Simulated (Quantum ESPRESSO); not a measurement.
# Complex bands of CsSnBr3 (cubic perovskite type) under compression and tension, part 3 of 4

Aim: the equilibrium lattice constant of CsSnBr3 (cubic perovskite type), and how gap and tunnelling decay along [001] change around it.

Quantum ESPRESSO 7.5; plane-wave DFT, PBE, GBRV ultrasoft pseudopotentials.

So far: The starting structure; Ground state, a = 5.617 Å; Complex band structure, a = 5.617 Å; SCF with pw.x, a = 5.796 Å; Complex band structure, a = 5.796 Å.

## Step 6: Ground state, a = 5.975 Å

Input file a2.scf.in:

```
&control
  prefix = 'a2.scf'
  outdir = './out'
  pseudo_dir = './pseudo'
  calculation = 'scf'
  tprnfor = .true.
/
&system
  ibrav = 0
  nat = 5
  ntyp = 3
  ecutwfc = 40
  ecutrho = 200
  occupations = 'fixed'
  nbnd = 26
/
&electrons
  conv_thr = 1e-09
  mixing_beta = 0.6
  electron_maxstep = 120
/
ATOMIC_SPECIES
  Cs  132.9055  cs_pbe_v1.uspp.F.UPF
  Br  79.9040  br_pbe_v1.4.uspp.F.UPF
  Sn  118.7100  sn_pbe_v1.4.uspp.F.UPF
CELL_PARAMETERS angstrom
  5.97500000000000 0.00000000000000 0.00000000000000
  0.00000000000000 5.97500000000000 0.00000000000000
  0.00000000000000 0.00000000000000 5.97500000000000
ATOMIC_POSITIONS crystal
  Cs  0.000000000000 0.000000000000 0.000000000000
  Br  0.500000000000 0.500000000000 0.000000000000
  Sn  0.500000000000 0.500000000000 0.500000000000
  Br  0.500000000000 0.000000000000 0.500000000000
  Br  0.000000000000 0.500000000000 0.500000000000
K_POINTS automatic
  6 6 6 0 0 0
```

The run is started by

```
OMP_NUM_THREADS=1 mpirun -n 4 pw.x -nk 4 -in a2.scf.in > a2.scf.out
```

What it wrote:

```text
[banner, memory and clock lines left out]
Program PWSCF v.7.5 starts
[...]
Message from routine setup:
[...]
number of electrons       =        44.00
     number of Kohn-Sham states=           26
     kinetic-energy cutoff     =      40.0000  Ry
     charge density cutoff     =     200.0000  Ry
[...]
number of k points=    20
[...]
Dense  grid:    68699 G-vectors     FFT dimensions: (  54,  54,  54)
[...]
Starting wfcs are   34 randomized atomic wfcs
[...]
estimated scf accuracy    <       0.22313098 Ry
[...]
estimated scf accuracy    <       0.03045550 Ry
[...]
estimated scf accuracy    <       0.00159134 Ry
[...]
estimated scf accuracy    <       0.00015911 Ry
[...]
estimated scf accuracy    <       0.00000308 Ry
[...]
estimated scf accuracy    <       0.00000022 Ry
[...]
estimated scf accuracy    <       0.00000001 Ry
[...]
highest occupied, lowest unoccupied level (ev):     3.5176    4.3568
!    total energy              =    -363.29988067 Ry
     estimated scf accuracy    <          6.8E-10 Ry
[...]
one-electron contribution =    -131.30011549 Ry
     hartree contribution      =      83.68680763 Ry
     xc contribution           =    -151.57834337 Ry
     ewald contribution        =    -164.10822944 Ry
     convergence has been achieved in   8 iterations
[...]
Total force =     0.000000     Total SCF correction =     0.000000
[...]
```

Elapsed: 13 s, on 4 MPI ranks of Intel Xeon 6975P-C (Granite Rapids), shared host; peak memory 0.6 GiB.

Read from the output:

* free energy: -4942.9467 eV
* valence top, on the run's zero: 3.518 eV
* conduction bottom, on the run's zero: 4.357 eV
* gap by band count: 0.8393 eV

The run needed 8 iterations to bring the estimated error under 1e-09 Ry.

## Step 7: Complex band structure, a = 5.975 Å

Input file a2.cbs.in:

```
&inputcond
  outdir = './out'
  prefixl = 'a2.scf'
  band_file = 'a2.cbs'
  ikind = 0
  ewind = 4.0
  epsproj = 1e-05
  nz1 = 7
  energy0 = 5.98
  denergy = -0.23
/
3
  0.00000000 0.00000000 1.00000000
  0.50000000 0.00000000 1.00000000
  0.50000000 0.50000000 1.00000000
31
```

The run is started by

```
OMP_NUM_THREADS=1 mpirun -n 4 pwcond.x -in a2.cbs.in > a2.cbs.out
```

What it wrote:

```text
[banner, memory and clock lines left out]
Program PWCOND v.7.5 starts
[citation notice left out]

[...]
./out/a2.scf.save/

     IMPORTANT: XC functional enforced from input :
     Exchange-correlation= PBE
                           (   1   4   3   4   0   0   0)
     Any further DFT definition will be discarded
     Please, verify this is what you really want

     Reading collected, re-writing distributed wavefunctions

===== INPUT FILE containing the left lead =====

     GEOMETRY:

     lattice parameter (alat)  =      11.2911  a.u.
[...]
0.4279051  -0.0000000   5.7500000
[... further energies and points left out ...]
---  E-Ef =   -0.6900000  k =    0.5000000   0.5000000
---  ie =         30  ik =          3
 Nchannels of the left tip =            1
 Right moving states:
   k1(2pi/a)   k2(2pi/a)   E-Ef (eV)
   0.2331309  -0.0000000  -0.6900000
 Left moving states:
   k1(2pi/a)   k2(2pi/a)   E-Ef (eV)
  -0.2331309  -0.0000000  -0.6900000

---  E-Ef =   -0.9200000  k =    0.5000000   0.5000000
---  ie =         31  ik =          3
 Nchannels of the left tip =            0
 Right moving states:
   k1(2pi/a)   k2(2pi/a)   E-Ef (eV)
 Left moving states:
   k1(2pi/a)   k2(2pi/a)   E-Ef (eV)

[...]
```

Elapsed: 12 min, on 4 MPI ranks; peak memory 0.87 GiB.

Read from the output:

- peak of the smallest κ at (1/2, 0): 0.128 Å⁻¹
- peak of the smallest κ at (1/2, 1/2): 0.062 Å⁻¹

K across = (0, 0) in the cell's reciprocal vectors; values within 0.0025 1/Å of each other count once, columns are sorted by size at each energy, a dash where no further value was kept. Table of Im kz of the slowest decaying states by energy, zero at the highest filled level of the SCF mesh:

```
energy (eV)  decay 1 (Å⁻¹)  decay 2 (Å⁻¹)  decay 3 (Å⁻¹)
      -0.92          0.153          0.458          0.553
      -0.69          0.163           0.46          0.566
      -0.46          0.169          0.459          0.572
      -0.23          0.172          0.454          0.571
       0.00          0.171          0.447          0.567
       0.23          0.168          0.438          0.561
       0.46          0.162          0.425          0.553
       0.69          0.152          0.411          0.544
       0.92          0.139          0.393          0.532
       1.15          0.121          0.373          0.519
       1.38          0.096          0.349          0.504
       1.61          0.053          0.321          0.487
       1.84          0.288          0.468          0.538
       2.07          0.248          0.446          0.521
       2.30          0.195          0.422           0.49
       2.53          0.115          0.395          0.455
       2.76          0.363          0.417          0.469
       2.99          0.327          0.373          0.446
       3.22          0.024          0.282          0.321
       3.45          0.225          0.256          0.389
       3.68          0.139          0.158          0.353
       3.91           0.31          0.413          0.548
       4.14          0.078          0.255          0.315
       4.37          0.124          0.128           0.16
       4.60          0.154          0.167          0.889
       4.83          0.015          0.086          0.095
       5.06          0.084           0.12          0.153
       5.29           0.09          0.116          0.124
       5.52          0.073          0.118          0.138
       5.75          0.103          0.155          0.226
       5.98          0.014          0.074          0.168
```

K across = (1/2, 0) in the cell's reciprocal vectors; values within 0.0025 1/Å of each other count once, columns are sorted by size at each energy, a dash where no further value was kept. Table of Im kz of the slowest decaying states by energy, zero at the highest filled level of the SCF mesh:

```
energy (eV)  decay 1 (Å⁻¹)  decay 2 (Å⁻¹)  decay 3 (Å⁻¹)
      -0.92          0.434           0.58          0.688
      -0.69          0.074          0.444          0.601
      -0.23          0.122          0.441          0.633
       0.00          0.128          0.429           0.64
       0.46          0.122          0.382          0.611
       0.69          0.111          0.344          0.596
       1.15          0.061          0.194           0.56
       1.38           0.54          0.683           0.71
       1.61          0.519          0.672          0.692
       2.07          0.284          0.465          0.645
       2.30          0.353          0.425           0.63
       2.76          0.393          0.585          0.593
       2.99          0.388          0.554          0.559
       3.45          0.296          0.443          0.499
       3.68          0.227          0.428          0.464
       3.91          0.127          0.244          0.406
       4.37          0.309          0.343           0.37
       4.60          0.064          0.166          0.195
       5.06          0.039          0.154          0.211
       5.29          0.048           0.16          0.173
       5.75          0.089          0.111           0.13
       5.98          0.032          0.048          0.149
```

K across = (1/2, 1/2) in the cell's reciprocal vectors; values within 0.0025 1/Å of each other count once, columns are sorted by size at each energy, a dash where no further value was kept. Im kz of the slowest decaying states against energy, zero at the highest filled level of the SCF mesh:

```
energy (eV)  decay 1 (Å⁻¹)  decay 2 (Å⁻¹)  decay 3 (Å⁻¹)
      -0.92          0.225          0.365          0.562
      -0.69          0.371          0.603           0.65
      -0.46          0.369          0.604          0.697
      -0.23          0.358          0.604          0.723
       0.00          0.003          0.338          0.602
       0.23          0.059          0.307          0.599
       0.46          0.062          0.259          0.593
       0.69          0.046          0.175          0.586
       0.92          0.577          0.738          0.813
       1.15          0.566          0.729          0.794
       1.38          0.137          0.553          0.717
       1.61          0.254          0.539          0.703
       1.84          0.319          0.522          0.687
       2.07          0.366          0.503          0.669
       2.30          0.402          0.482          0.649
       2.53          0.434          0.457          0.626
       2.76           0.43          0.465          0.602
       2.99          0.398          0.506          0.574
       3.22          0.362          0.535          0.544
       3.45          0.318          0.511          0.528
       3.68          0.264          0.473          0.505
       3.91          0.189           0.43          0.454
       4.14          0.052          0.378          0.393
       4.37          0.081          0.313          0.316
       4.60           0.08          0.205          0.214
       4.83          0.312          0.461          0.544
       5.06          0.139           0.22          0.448
       5.29          0.104          0.201          0.433
       5.52          0.139          0.233          0.368
       5.75          0.036          0.153          0.253
       5.98          0.047          0.153          0.266
```

## Step 8: Self-consistent run, a = 6.155 Å

a3.scf.in is the input of step 6 with these lines changed:

```diff
@@ -1,3 +1,3 @@
 &control
-  prefix = 'a2.scf'
+  prefix = 'a3.scf'
   outdir = './out'
@@ -26,5 +26,5 @@
 CELL_PARAMETERS angstrom
-  5.97500000000000 0.00000000000000 0.00000000000000
-  0.00000000000000 5.97500000000000 0.00000000000000
-  0.00000000000000 0.00000000000000 5.97500000000000
+  6.15500000000000 0.00000000000000 0.00000000000000
+  0.00000000000000 6.15500000000000 0.00000000000000
+  0.00000000000000 0.00000000000000 6.15500000000000
 ATOMIC_POSITIONS crystal
```

The run is started by

```
OMP_NUM_THREADS=1 mpirun -n 4 pw.x -nk 4 -in a3.scf.in > a3.scf.out
```

What it wrote:

```text
[banner, memory and clock lines left out]
Program PWSCF v.7.5 starts
[...]
Message from routine setup:
[...]
number of electrons       =        44.00
     number of Kohn-Sham states=           26
     kinetic-energy cutoff     =      40.0000  Ry
     charge density cutoff     =     200.0000  Ry
[...]
number of k points=    20
[...]
Dense  grid:    75037 G-vectors     FFT dimensions: (  54,  54,  54)
[...]
Starting wfcs are   34 randomized atomic wfcs
[...]
estimated scf accuracy    <       0.24379083 Ry
[...]
estimated scf accuracy    <       0.03914401 Ry
[...]
estimated scf accuracy    <       0.00204176 Ry
[...]
estimated scf accuracy    <       0.00019901 Ry
[...]
estimated scf accuracy    <       0.00000671 Ry
[...]
estimated scf accuracy    <       0.00000049 Ry
[...]
estimated scf accuracy    <       0.00000011 Ry
[...]
estimated scf accuracy    <          4.2E-09 Ry
[...]
highest occupied, lowest unoccupied level (ev):     2.3414    3.5320
!    total energy              =    -363.28772713 Ry
     estimated scf accuracy    <          2.7E-10 Ry
[...]
one-electron contribution =    -138.75762685 Ry
     hartree contribution      =      86.25518487 Ry
     xc contribution           =    -151.47632156 Ry
     ewald contribution        =    -159.30896359 Ry
     convergence has been achieved in   9 iterations
[...]
Total force =     0.000000     Total SCF correction =     0.000000
[...]
```

Run time: 16 s. Hardware: 4 MPI ranks; peak memory 0.53 GiB; 64 s of CPU time.

This step gave:

| Property | Result |
| --- | --- |
| free energy | -4942.7813 eV |
| valence top, on the run's zero | 2.341 eV |
| conduction bottom, on the run's zero | 3.532 eV |
| gap by band count | 1.191 eV |

## Step 9: Complex bands with pwcond.x, a = 6.155 Å

a3.cbs.in is the input of step 7 with these lines changed:

```diff
@@ -2,4 +2,4 @@
   outdir = './out'
-  prefixl = 'a2.scf'
-  band_file = 'a2.cbs'
+  prefixl = 'a3.scf'
+  band_file = 'a3.cbs'
   ikind = 0
```

The run is started by

```
OMP_NUM_THREADS=1 mpirun -n 4 pwcond.x -in a3.cbs.in > a3.cbs.out
```

What it wrote:

```text
[banner, memory and clock lines left out]
Program PWCOND v.7.5 starts
[citation notice left out]

[...]
./out/a3.scf.save/

     IMPORTANT: XC functional enforced from input :
     Exchange-correlation= PBE
                           (   1   4   3   4   0   0   0)
     Any further DFT definition will be discarded
     Please, verify this is what you really want

     Reading collected, re-writing distributed wavefunctions

===== INPUT FILE containing the left lead =====

     GEOMETRY:

     lattice parameter (alat)  =      11.6313  a.u.
[...]
Left moving states:
   k1(2pi/a)   k2(2pi/a)   E-Ef (eV)
  -0.3175741   0.0000000   5.7500000
  -0.3175741   0.0000000   5.7500000
[... further energies and points left out ...]
---  E-Ef =   -0.6900000  k =    0.5000000   0.5000000
---  ie =         30  ik =          3
 Nchannels of the left tip =            0
 Right moving states:
   k1(2pi/a)   k2(2pi/a)   E-Ef (eV)
 Left moving states:
   k1(2pi/a)   k2(2pi/a)   E-Ef (eV)

---  E-Ef =   -0.9200000  k =    0.5000000   0.5000000
---  ie =         31  ik =          3
 Nchannels of the left tip =            0
 Right moving states:
   k1(2pi/a)   k2(2pi/a)   E-Ef (eV)
 Left moving states:
   k1(2pi/a)   k2(2pi/a)   E-Ef (eV)

[...]
```

Wall time 7.4 min (4 MPI ranks); peak memory 0.59 GiB; 29 min of CPU time.

Numbers from this step:

- peak of the smallest κ at (1/2, 0): 0.14 Å⁻¹
- peak of the smallest κ at (1/2, 1/2): 0.088 Å⁻¹

K across = (0, 0) in the cell's reciprocal vectors; values within 0.0025 1/Å of each other count once, columns are sorted by size at each energy, a dash where no further value was kept. Table of Im kz of the slowest decaying states by energy, zero at the highest filled level of the SCF mesh:

```
energy (eV)  decay 1 (Å⁻¹)  decay 2 (Å⁻¹)  decay 3 (Å⁻¹)
      -0.92          0.137          0.445           0.51
      -0.69          0.155           0.46           0.54
      -0.23          0.174          0.471           0.58
       0.00          0.177           0.47          0.588
       0.46          0.173          0.459          0.585
       0.69          0.167          0.449           0.58
       1.15          0.143          0.422          0.563
       1.38          0.124          0.404          0.552
       1.61          0.097          0.382           0.54
       2.07          0.329          0.508          0.586
       2.30          0.294           0.49          0.573
       2.76          0.196          0.446          0.515
       2.99          0.108          0.419          0.482
       3.45          0.029          0.355          0.405
       3.68          0.313          0.358          0.477
       3.91          0.262          0.299          0.455
       4.37          0.012          0.033          0.043
       4.60          0.094          0.361          0.407
       5.06          0.081          0.113          0.118
       5.29          0.099          0.138           0.15
       5.75          0.101          0.136          0.173
       5.98          0.094          0.116          0.185
```

(Part 3 of 4 ends here.)

[Logs are printed without paths, hosts, clocks, repeated set-up lines and the standing remarks that a program may print on its own settings, such as how far it seeks lower states.]

[Hosts, paths, dates, database ids (printed as entryN), source tags and the programs' standing remarks are cut or masked in the printed files.]

[Maps of the electrostatic potential energy from the unnamed code leave out the sawtooth potential of an applied field or a dipole correction, so their vacuum need not be flat; planar profiles and work functions include it.]
